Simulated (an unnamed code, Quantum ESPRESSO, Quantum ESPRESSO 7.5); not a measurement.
## The work function of Ca(100), 5 layers, one monolayer of In on top sites, level by level

Aim: the work function of each face of Ca(100), 5 layers, one monolayer of In on top sites, and how it moves with functional, pseudopotentials and boundary condition.

Calculated with Quantum ESPRESSO 7.5; plane-wave DFT, PBE, GBRV ultrasoft pseudopotentials (geometry and cross-check by the unnamed code with PAW datasets; geometry under PBE).

Report form: the programs' logs are mostly left out.

**1. The structure**

The cell holds 6 atoms: 5 Ca and 1 In. Cell: a = 3.946 Å, b = 3.946 Å, c = 30.160 Å, α = 90.0°, β = 90.0°, γ = 90.0°. It derives from Ca. Vacuum lies along c.

**2. Relaxation with the unnamed code**

A relaxation in the unnamed code fixes the structure of this slab for the runs on it.

input.yaml reads:

```yaml
crystal:
  lattice:
    - [3.945655839, 0.0, 0.0]
    - [0.0, 3.945655839, 0.0]
    - [0.0, 0.0, 30.16]
  atoms:
    - { symbol: Ca, position: [0.0, 0.0, 0.275198939] }
    - { symbol: Ca, position: [0.5, 0.5, 0.3677055703] }
    - { symbol: Ca, position: [0.0, 0.0, 0.4602122016] }
    - { symbol: Ca, position: [0.5, 0.5, 0.5527188329] }
    - { symbol: Ca, position: [0.0, 0.0, 0.6452254642] }
    - { symbol: In, position: [0.0, 0.0, 0.75066313] }
kpoints:
  mp_grid: { grid: [8, 8, 1] }
hamiltonian:
  xc: pbe
scf:
  occupations: { method: fermi_dirac, width: 0.1 }
  convergence: { dr2_threshold: 1.0e-08 }
efield:
  axis: 3
  dipole_correction: true
  ramp_position: 0.97
  ramp_width: 0.04
relax:
  f_tol: 0.01
  constraints: [{ sites: [0, 1, 2] }]
output:
  write_potential: true
  write_density: true
  volumetric_format: npy
```

The run is started by

```console
dft run input.yaml --threads 4 --pin off --max-ram 8192MiB --backend cpu --events-out ev --progress --plain --runs-dir out
```

Run time: 29 s. Hardware: 4 threads of Arm Neoverse V2, shared host; peak memory 0.85 GiB.

Step by step:

| step | energy less that of the first step (eV) | largest force component (eV/Å) |
| --- | --- | --- |
| 1 | 0.0000 | 0.2042 |
| 2 | -0.0072 | 0.1195 |
| 3 | -0.0114 | 0.0122 |
| 4 | -0.0115 | 0.0016 |

The atoms that moved most (Å):

| atom | dx | dy | dz | length |
| --- | --- | --- | --- | --- |
| Ca5 | 0.000 | 0.000 | -0.104 | 0.104 |
| Ca4 | 0.000 | 0.000 | -0.057 | 0.057 |
| In6 | 0.000 | 0.000 | 0.015 | 0.015 |

The relaxed structure:

```xyz
6
Lattice="3.9457 0.0000 0.0000 0.0000 3.9457 0.0000 0.0000 0.0000 30.1600" Properties=species:S:1:pos:R:3
Ca    0.0000    0.0000    8.3000
Ca    1.9728    1.9728   11.0900
Ca    0.0000    0.0000   13.8800
Ca    1.9728    1.9728   16.6134
Ca    0.0000    0.0000   19.3563
In    0.0000    0.0000   22.6552
```

The relaxation lowers the energy by 2 meV an atom. Held were the atoms numbered 1, 2 and 3; the forces quoted are those on the free ones.

Numbers from this step:

* free energy: -14680.7736 eV
* energy at zero smearing: -14680.6534 eV
* smearing term TS: 0.2405 eV
* Fermi energy: 1.291 eV
* symmetry operations: 8
* work function of the upper face: 3.686 eV
* work function of the lower face: 2.785 eV
* dipole along the normal: -0.07749 e·Å

**3. Ground state**

The two faces differ, so the slab has a dipole. tefield with eamp = 0 and dipfield cancel the false field of the periodic images; the ramp (emaxpos, eopreg) must lie in the vacuum. pw.x drops all symmetry for this, which costs k-points.

Level of this step: plane-wave DFT, PBE, GBRV ultrasoft pseudopotentials (Quantum ESPRESSO 7.5).

scf.in reads:

```
&control
  prefix = 'scf'
  outdir = './out'
  pseudo_dir = './pseudo'
  calculation = 'scf'
  tprnfor = .true.
  tefield = .true.
  dipfield = .true.
/
&system
  ibrav = 0
  nat = 6
  ntyp = 2
  ecutwfc = 40
  ecutrho = 200
  occupations = 'smearing'
  smearing = 'mv'
  degauss = 0.02
  edir = 3
  emaxpos = 0.97
  eopreg = 0.04
  eamp = 0.0
/
&electrons
  conv_thr = 1e-07
  mixing_beta = 0.4
  electron_maxstep = 120
  mixing_mode = 'local-TF'
/
ATOMIC_SPECIES
  Ca  40.0780  ca_pbe_v1.uspp.F.UPF
  In  114.8180  in_pbe_v1.4.uspp.F.UPF
CELL_PARAMETERS angstrom
  3.94565583900000 0.00000000000000 0.00000000000000
  0.00000000000000 3.94565583900000 0.00000000000000
  0.00000000000000 0.00000000000000 30.16000000000000
ATOMIC_POSITIONS crystal
  Ca  0.000000000000 0.000000000000 0.275198939000
  Ca  0.500000000000 0.500000000000 0.367705570300
  Ca  0.000000000000 0.000000000000 0.460212201600
  Ca  0.500000000000 0.500000000000 0.550842840871
  Ca  0.000000000000 0.000000000000 0.641785930012
  In  0.000000000000 0.000000000000 0.751168352391
K_POINTS automatic
  8 8 1 0 0 0
```

The run is started by

```console
OMP_NUM_THREADS=1 mpirun -n 4 pw.x -nk 4 -in scf.in > scf.out
```

This step gave:

* free energy: -6911.5750 eV
* Fermi energy: 1.330 eV
* dipole along the normal: -0.07626 e·Å

The run needed 105 iterations to bring the estimated error under 1e-07 Ry; the largest force on any atom, held or free, is 0.13 eV/Å.

**4. Potential by pp.x**

plot_num = 11 writes the bare and Hartree potential. It leaves out exchange and correlation, which fade slowly, so it flattens close to the surface.

pot.in reads:

```
&inputpp
  prefix = 'scf'
  outdir = './out'
  filplot = 'pot.dat'
  plot_num = 11
/
```

The run is started by

```console
OMP_NUM_THREADS=1 mpirun -n 4 pp.x -in pot.in > pot.out
```

Numbers from this step:

| Property | Result |
| --- | --- |
| work function of the upper face | 3.657 eV |
| slope of the potential above | 9.87e-4 eV/Å |
| upper vacuum line continued to the top atoms, over the Fermi level | 3.652 eV |
| work function of the lower face | 2.770 eV |
| slope of the potential below | -0.001612 eV/Å |
| lower vacuum line continued to the bottom atoms, over the Fermi level | 2.761 eV |

The potential energy, planar mean oscillates, so the rows of the table below give means over windows of 1 Å about each position, cut where the curve ends. Its maxima inside the range that stand out by 2 % of the span (Å: eV): 9.7: 0.799, 12.5: 0.732, 15.2: 0.573, 18.0: 0.690, 21.1: 2.56, 29.2: 3.66. Its minima: 8.3: -9.58, 11.1: -9.22, 13.9: -9.23, 16.6: -9.22, 19.3: -9.55, 22.7: -8.41.

Electrostatic potential energy of an electron, with the sawtooth; zero at the Fermi level. The potential energy, planar mean by z; means over each step:

| z (Å) | potential energy, planar mean (eV) |
| --- | --- |
| 0 | 2.84 |
| 1 | 2.77 |
| 2 | 2.77 |
| 3 | 2.77 |
| 4 | 2.76 |
| 5 | 2.71 |
| 6 | 2.37 |
| 7 | 0.591 |
| 8 | -6.74 |
| 9 | -2.97 |
| 10 | -0.207 |
| 11 | -7.35 |
| 12 | -1.23 |
| 13 | -1.42 |
| 14 | -7.26 |
| 15 | -0.273 |
| 16 | -3.68 |
| 17 | -5.62 |
| 18 | 0.201 |
| 19 | -6.14 |
| 20 | -3.36 |
| 21 | 2.15 |
| 22 | -2.79 |
| 23 | -5.74 |
| 24 | 2.10 |
| 25 | 3.50 |
| 26 | 3.64 |
| 27 | 3.66 |
| 28 | 3.66 |
| 29 | 3.63 |
| 30 | 3.28 |

Electrostatic potential energy in the ca plane at fractional y = 0.000, with atoms of Ca and In within 0.2 Å of it. With pseudopotentials it is smooth inside the atoms' cores, unlike the true potential.

Ten even steps from '0' (-69 eV) to '9' (4 eV), each cell a mean:
```
73003799999999974002789973002689999999999999
86446899999999987546899986445799999999999999
98888999999999998888999998888999999999999999
99999999999999999999999999999999999999999999
99999999999999999999999999999999999999999999
99999999999999999999999999999999999999999999
99889999999999999889999999989999999999999999
88667899999999988667899997657899999999999999
85114799999999985114789975213699999999999999
72002789999999972001689963001589999999999999
```
Columns run along c (16.0 Å, from fractional 0.43 to 0.96 of the cell; values clipped at the 3rd and 97th percentile), rows up along a (3.9 Å). Atoms in or near the plane, at fractional coordinates: Ca at (0.46, 0.00), Ca at (0.64, 0.00), In at (0.75, 0.00).

The vacuum is flat to 1.6 meV/Å, so its level is well defined. Inside the slab the curve depends on the local part of the pseudopotentials; only the vacuum level has a meaning of its own.

**5. Macroscopic average**

A running mean over one period damps the atomic wiggles and leaves the mean of this pseudopotential's potential.

avg.in reads:

```
1
pot.dat
1.0
432
3
5.2723358877
```

The run is started by

```console
OMP_NUM_THREADS=1 average.x < avg.in > avg.out
```

Numbers from this step:

| Property | Result |
| --- | --- |
| average.x's running mean inside the slab, on the run's own zero | -1.892 eV |
| mean potential by an exact Fourier window inside the slab, on the run's own zero | -1.892 eV |

The potential energy (planar mean) oscillates, so the rows of the table below give means over windows of 1 Å about each position, cut where the curve ends. Its maxima inside the range that stand out by 2 % of the span (Å: eV): 9.7: 0.800, 12.5: 0.735, 15.2: 0.584, 17.9: 0.687, 21.1: 2.55, 29.2: 3.66. Its minima: 8.3: -9.60, 11.1: -9.25, 13.9: -9.25, 16.6: -9.24, 19.3: -9.57, 22.7: -8.40.

Electrostatic potential energy of an electron, with the sawtooth; zero at the Fermi level; window 2.7900 Å. Potential energy against z; means over each step:

| z (Å) | planar mean (eV) | running mean (eV) |
| --- | --- | --- |
| 0 | 2.84 | 3.03 |
| 1 | 2.77 | 2.84 |
| 2 | 2.77 | 2.77 |
| 3 | 2.77 | 2.77 |
| 4 | 2.76 | 2.75 |
| 5 | 2.71 | 2.62 |
| 6 | 2.37 | 1.91 |
| 7 | 0.595 | -1.02 |
| 8 | -6.76 | -3.37 |
| 9 | -2.96 | -3.38 |
| 10 | -0.206 | -3.15 |
| 11 | -7.35 | -3.29 |
| 12 | -1.22 | -3.18 |
| 13 | -1.41 | -3.19 |
| 14 | -7.28 | -3.34 |
| 15 | -0.267 | -3.33 |
| 16 | -3.67 | -3.34 |
| 17 | -5.63 | -3.31 |
| 18 | 0.222 | -3.33 |
| 19 | -6.16 | -3.41 |
| 20 | -3.36 | -2.62 |
| 21 | 2.17 | -0.935 |
| 22 | -2.79 | -2.23 |
| 23 | -5.76 | -2.48 |
| 24 | 2.12 | 0.191 |
| 25 | 3.50 | 3.09 |
| 26 | 3.64 | 3.60 |
| 27 | 3.66 | 3.65 |
| 28 | 3.66 | 3.65 |
| 29 | 3.64 | 3.48 |
| 30 | 3.26 | 3.24 |

Where the running mean is not flat inside, average.x's window, rounded to the grid, doesn't match the spacings there.

**6. Valence density**

plot_num = 0 writes the valence density.

rho.in reads:

```
&inputpp
  prefix = 'scf'
  outdir = './out'
  filplot = 'rho.dat'
  plot_num = 0
/
```

The run is started by

```console
OMP_NUM_THREADS=1 mpirun -n 4 pp.x -in rho.in > rho.out
```

Numbers from this step:

```
electrons by integration : 63.00 e
```

The valence density, planar mean oscillates, so the rows of the table below give means over windows of 2.79 Å about each position, cut where the curve ends. Its maxima inside the range that stand out by 2 % of the span (Å: e/Å³): 8.3: 0.509, 11.1: 0.509, 13.9: 0.510, 16.6: 0.509, 19.3: 0.504, 22.7: 0.743. Its minima: 9.7: 0.0555, 12.5: 0.0535, 15.3: 0.0559, 18.0: 0.0578, 20.8: 0.0379.

Mean over planes. The valence density, planar mean by z; means over each step:

z (Å), valence density, planar mean (e/Å³) and a bar:
```
     1.40      0.000 
     4.19      0.001 
     6.98      0.127 ################
     9.77      0.231 #############################
    12.56      0.230 #############################
    15.35      0.240 ##############################
    18.14      0.239 ##############################
    20.93      0.154 ###################
    23.72      0.229 #############################
    26.51      0.000 
    29.30      0.000
```

Valence density in the ca plane at fractional y = 0.000, with atoms of Ca and In within 0.2 Å of it. It is the smooth field of the valence electrons, not physical close to the nuclei.

Ten steps, logarithmic in the rise over the least value, from '0' (0.00 × 1e0 e/Å³) to '9' (9.44 × 1e0 e/Å³), each cell a mean:
```
47887411000001136887411246998521000000000000
24664210000001124665211124665310000000000000
11222110000000111222100112332110000000000000
01111000000000111110000011111100000000000000
00000000000000110000000000110000000000000000
00010000000000111000000001111000000000000000
11111100000000111111000111222100000000000000
13443110000000113443111123554210000000000000
36776311000001136776311136887421000000000000
47777411000001147878421247998521000000000000
```
Columns run along c (16.0 Å, from fractional 0.43 to 0.96 of the cell), rows up along a (3.9 Å). Atoms in or near the plane, at fractional coordinates: Ca at (0.46, 0.00), Ca at (0.64, 0.00), In at (0.75, 0.00).

The density integrates to 63.000 electrons, as the 63 of the input ask.

**7. Projected density of states**

Projections on atomic orbitals tell which layers and orbitals hold the states near the zero of energy.

pdos.in reads:

```
&projwfc
  prefix = 'scf'
  outdir = './out'
  filpdos = 'pdos'
  Emin = -6.67
  Emax = 5.33
  DeltaE = 0.1
  ngauss = 0
  degauss = 0.01
/
```

The run is started by

```console
OMP_NUM_THREADS=1 mpirun -n 4 projwfc.x -in pdos.in > pdos.out
```

Read from the output:

```
spilling of the projection : 0.0129
```

Projected DOS an atom over height of the atomic layer and energy from the Fermi level. Columns are the atomic layers from the bottom up.

Values in states/eV, 22 rows by 6 columns, each cell a mean:
```
2.18 1.76 1.60 1.54 1.31 1.52
0.91 0.86 0.80 0.93 1.10 1.27
0.74 0.89 0.92 0.91 0.82 1.15
0.74 0.74 0.69 0.72 0.78 0.81
0.68 0.71 0.67 0.64 0.60 0.43
0.49 0.49 0.40 0.47 0.42 0.10
0.56 0.43 0.48 0.45 0.44 0.06
0.38 0.35 0.53 0.36 0.29 0.04
0.27 0.27 0.18 0.29 0.18 0.02
0.23 0.35 0.27 0.36 0.14 0.03
0.08 0.17 0.18 0.16 0.06 0.25
0.02 0.05 0.06 0.04 0.05 0.50
0.00 0.00 0.00 0.00 0.08 0.87
0.00 0.00 0.00 0.00 0.13 1.20
0.00 0.00 0.00 0.00 0.10 0.78
0.00 0.00 0.00 0.00 0.10 0.69
0.00 0.00 0.00 0.00 0.03 0.21
0.00 0.00 0.00 0.00 0.00 0.00
0.00 0.00 0.00 0.00 0.00 0.00
0.00 0.00 0.00 0.00 0.00 0.00
0.00 0.00 0.00 0.00 0.00 0.00
0.00 0.00 0.00 0.00 0.00 0.00
```
Columns: height of the atomic layer (Å) from 8.3 to 22.7 (not evenly spaced); rows upwards: energy from the Fermi level (eV) from -8.00 to 0.600.

The atomic orbitals miss 1.3 % of the occupied states; for empty states the projections can miss much more.

**8. SCF with pw.x, with startingpot = atomic**

A first try, with the settings that serve most slabs.

esm.try.in reads:

```
&control
  prefix = 'esm'
  outdir = './out'
  pseudo_dir = './pseudo'
  calculation = 'scf'
  tprnfor = .true.
/
&system
  ibrav = 0
  nat = 6
  ntyp = 2
  ecutwfc = 40
  ecutrho = 200
  occupations = 'smearing'
  smearing = 'mv'
  degauss = 0.02
  assume_isolated = 'esm'
  esm_bc = 'bc1'
/
&electrons
  conv_thr = 1e-07
  mixing_beta = 0.4
  electron_maxstep = 120
  mixing_mode = 'local-TF'
/
ATOMIC_SPECIES
  Ca  40.0780  ca_pbe_v1.uspp.F.UPF
  In  114.8180  in_pbe_v1.4.uspp.F.UPF
CELL_PARAMETERS angstrom
  3.94565583900000 0.00000000000000 0.00000000000000
  0.00000000000000 3.94565583900000 0.00000000000000
  0.00000000000000 0.00000000000000 30.16000000000000
ATOMIC_POSITIONS crystal
  Ca  0.000000000000 0.000000000000 -0.237984706696
  Ca  0.500000000000 0.500000000000 -0.145478075396
  Ca  0.000000000000 0.000000000000 -0.052971444096
  Ca  0.500000000000 0.500000000000 0.037659195176
  Ca  0.000000000000 0.000000000000 0.128602284317
  In  0.000000000000 0.000000000000 0.237984706696
K_POINTS automatic
  8 8 1 0 0 0
```

The run is started by

```console
OMP_NUM_THREADS=1 mpirun -n 4 pw.x -nk 4 -in esm.try.in > esm.try.out
```

The run ended without convergence. The estimated SCF accuracy went from 3.45e+03 Ry in the first cycle kept to 45.8 Ry at best and 698 Ry in the last.

From atomic densities this run did not converge under open boundaries; a start from the density of a periodic run is one way round.

**9. Ground state**

A plain periodic run, loosely converged, makes a sound starting density. Its levels are not used.

esm.pre.in is the input of step 8 with these lines changed:

```diff
@@ -1,3 +1,3 @@
 &control
-  prefix = 'esm'
+  prefix = 'esm.pre'
   outdir = './out'
@@ -16,7 +16,5 @@
   degauss = 0.02
-  assume_isolated = 'esm'
-  esm_bc = 'bc1'
 /
 &electrons
-  conv_thr = 1e-07
+  conv_thr = 1e-05
   mixing_beta = 0.4
```

The run is started by

```console
OMP_NUM_THREADS=1 mpirun -n 4 pw.x -nk 4 -in esm.pre.in > esm.pre.out
```

This step gave:

```
free energy  : -6911.5779 eV
Fermi energy : 1.318 eV
```

**10. Self-consistent run: open boundaries by the effective screening medium**

The run with open boundaries is repeated, now from the density of the periodic run.

Open boundaries by another road: assume_isolated = 'esm' with bc1, the slab centred on z = 0.

esm.in is the input of step 9 with these lines changed:

```diff
@@ -1,3 +1,3 @@
 &control
-  prefix = 'esm.pre'
+  prefix = 'esm'
   outdir = './out'
@@ -16,5 +16,7 @@
   degauss = 0.02
+  assume_isolated = 'esm'
+  esm_bc = 'bc1'
 /
 &electrons
-  conv_thr = 1e-05
+  conv_thr = 1e-07
   mixing_beta = 0.4
@@ -22,2 +24,3 @@
   mixing_mode = 'local-TF'
+  startingpot = 'file'
 /
```

The run is started by

```console
cp -r out/esm.pre.save out/esm.save
OMP_NUM_THREADS=1 mpirun -n 4 pw.x -nk 4 -in esm.in > esm.out
```

Read from the output:

```
free energy                                                    : -6911.5750 eV
Fermi energy                                                   : -3.215 eV
vacuum line at the lower end of the cell, over the Fermi level : 2.777 eV
vacuum line at the upper end of the cell, over the Fermi level : 3.652 eV
```

The potential energy, planar mean oscillates, so the rows of the table below give means over windows of 2.79 Å about each position, cut where the curve ends. Its maxima inside the range that stand out by 2 % of the span (Å: eV): -5.8: 0.801, -3.0: 0.738, -0.2: 0.590, 2.5: 0.684, 5.7: 2.56. Its minima: -7.2: -9.56, -4.4: -9.22, -1.6: -9.22, 1.1: -9.23, 3.9: -9.56, 7.2: -8.40.

Electrostatic potential energy of an electron; zero at the Fermi level. The potential energy, planar mean by z; means over each step:

| z (Å) | potential energy, planar mean (eV) |
| --- | --- |
| -13.69 | 2.78 |
| -10.89 | 2.71 |
| -8.10 | -2.45 |
| -5.31 | -3.20 |
| -2.52 | -3.22 |
| 0.27 | -3.36 |
| 3.06 | -3.43 |
| 5.85 | -1.06 |
| 8.64 | 0.597 |
| 11.43 | 3.64 |
| 14.22 | 3.65 |

The vacuum levels are read from the outermost 0.7 Å of the cell on either side.

The run needed 26 iterations to bring the estimated error under 1e-07 Ry; the largest force on any atom, held or free, is 0.13 eV/Å.

The upper level is 3.652 eV against 3.657 eV from the periodic run.

**11. Ground state, with startingpot = atomic**

Level of this step: plane-wave DFT, RPBE, GBRV ultrasoft pseudopotentials made under PBE (Quantum ESPRESSO 7.5). input_dft overrides the functional of the files.

gbrv-rpbe.try.in is the input of step 10 with these lines changed:

```diff
@@ -1,3 +1,3 @@
 &control
-  prefix = 'esm'
+  prefix = 'gbrv-rpbe'
   outdir = './out'
@@ -13,2 +13,3 @@
   ecutrho = 200
+  input_dft = 'rpbe'
   occupations = 'smearing'
@@ -24,3 +25,2 @@
   mixing_mode = 'local-TF'
-  startingpot = 'file'
 /
```

The run is started by

```console
OMP_NUM_THREADS=1 mpirun -n 4 pw.x -nk 4 -in gbrv-rpbe.try.in > gbrv-rpbe.try.out
```

The run ended without convergence. The estimated SCF accuracy went from 3.44e+03 Ry in the first cycle kept to 7.89 Ry at best and 14 Ry in the last.

From atomic densities this run did not converge under open boundaries; a start from the density of a periodic run is one way round.

**12. Ground state**

gbrv-rpbe.pre.in is the input of step 11 with these lines changed:

```diff
@@ -1,3 +1,3 @@
 &control
-  prefix = 'gbrv-rpbe'
+  prefix = 'gbrv-rpbe.pre'
   outdir = './out'
@@ -17,7 +17,5 @@
   degauss = 0.02
-  assume_isolated = 'esm'
-  esm_bc = 'bc1'
 /
 &electrons
-  conv_thr = 1e-07
+  conv_thr = 1e-05
   mixing_beta = 0.4
```

The run is started by

```console
OMP_NUM_THREADS=1 mpirun -n 4 pw.x -nk 4 -in gbrv-rpbe.pre.in > gbrv-rpbe.pre.out
```

This step gave:

| Property | Result |
| --- | --- |
| free energy | -6916.4989 eV |
| Fermi energy | 1.419 eV |

[end of part 1 of 2]

[Logs are printed without paths, hosts, clocks, repeated set-up lines and the standing remarks that a program may print on its own settings, such as how far it seeks lower states.]

[Hosts, paths, dates, database ids (printed as entryN), source tags and the programs' standing remarks are cut or masked in the printed files.]

[Maps of the electrostatic potential energy from the unnamed code leave out the sawtooth potential of an applied field or a dipole correction, so their vacuum need not be flat; planar profiles and work functions include it.]
